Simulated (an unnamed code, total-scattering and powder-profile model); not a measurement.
**LiCa4N3: G(r) from the structure**

Space group R-3m (no. 166), a = 4.0781 Å, c = 28.0778 Å.

```
site  atom    x    y       z
  6c    Ca    0    0  0.7052
  6c    Ca    0    0  0.8780
  3a     N    0    0       0
  6c     N    0    0  0.7897
  3b    Li  2/3  1/3     5/6
```

The structure is made up (other elements in a known structure type) and was relaxed with DFT (PBE) in that symmetry; it need not be stable.

G(r) = 4πr[ρ(r) − ρ₀] is calculated in real space: each pair gives a Gaussian of variance (Ui + Uj)(1 − δ₂/r² + Qbroad²r²) and weight bi bj/⟨b⟩², damped by exp(−(Qdamp r)²/2) and cut at Qmax. Settings: X-ray weights (bi = Z), Uiso Ca 0.0067, N 0.0065, Li 0.0097 Å², Qmax 27 Å⁻¹, Qdamp 0.03 Å⁻¹, Qbroad 0.01 Å⁻¹, δ₂ 0 Å², r up to 20.0 Å.

Q: Where are the maxima of G(r), and which pairs make the first ones?

| maximum (Å) | G (Å⁻²) | heaviest pairs near it |
| --- | --- | --- |
| 2.44 | 1.5 | Ca–N 2.355 to 2.481 Å, 2.5 per Ca on average |
| 3.33 | 3.8 | Ca–Ca 3.322 to 3.442 Å, 4.5 per Ca on average |
| 4.08 | 3.8 | Ca–Ca 4.078 Å, 6 per Ca on average |

Weights bi bj/⟨b⟩² an atom pair: Ca–Ca 2.37, Ca–N 0.83, Ca–Li 0.36, N–N 0.29, N–Li 0.12, Li–Li 0.05.

Further pairs under 3.3 Å, not among the heaviest above: Ca–N 2.591 Å, 1.5 per Ca; N–Li 2.654 Å, 2 per N; Ca–Li 2.668 Å, 1.5 per Ca; Ca–Ca 3.196 Å, 1.5 per Ca.

Maxima of clear prominence from the shortest distance on, r in Å (G in Å⁻²): 2.44 (1.5), 3.33 (3.8), 4.08 (3.8), 4.77 (2.5), 5.24 (3.5), 6.61 (4.4), 7.09 (0.3), 7.65 (0.8), 8.55 (4.2), 9.59 (5.0), 10.50 (3.1), 11.19 (4.5), 11.81 (0.5), 12.62 (5.7), 13.28 (3.3), 13.88 (0.1), 14.33 (2.4), 14.95 (1.9), 15.57 (3.9), 16.05 (0.6), 16.58 (-0.4), 17.06 (5.6), 17.89 (1.0), 18.42 (2.3), 18.87 (3.9), 19.36 (2.1).

Cost of the run (unnamed code, cell relaxation, PBE, LiCa4N3, 8 atoms, k-mesh 7×7×7, cutoff 420 eV): 29 s of wall time on 4 threads of Intel Xeon Platinum 8581C at 2.30GHz (Emerald Rapids), shared host.

[Logs are printed without paths, hosts, clocks, repeated set-up lines and the standing remarks that a program may print on its own settings, such as how far it seeks lower states.]

[A formula made up here can match a known compound.]
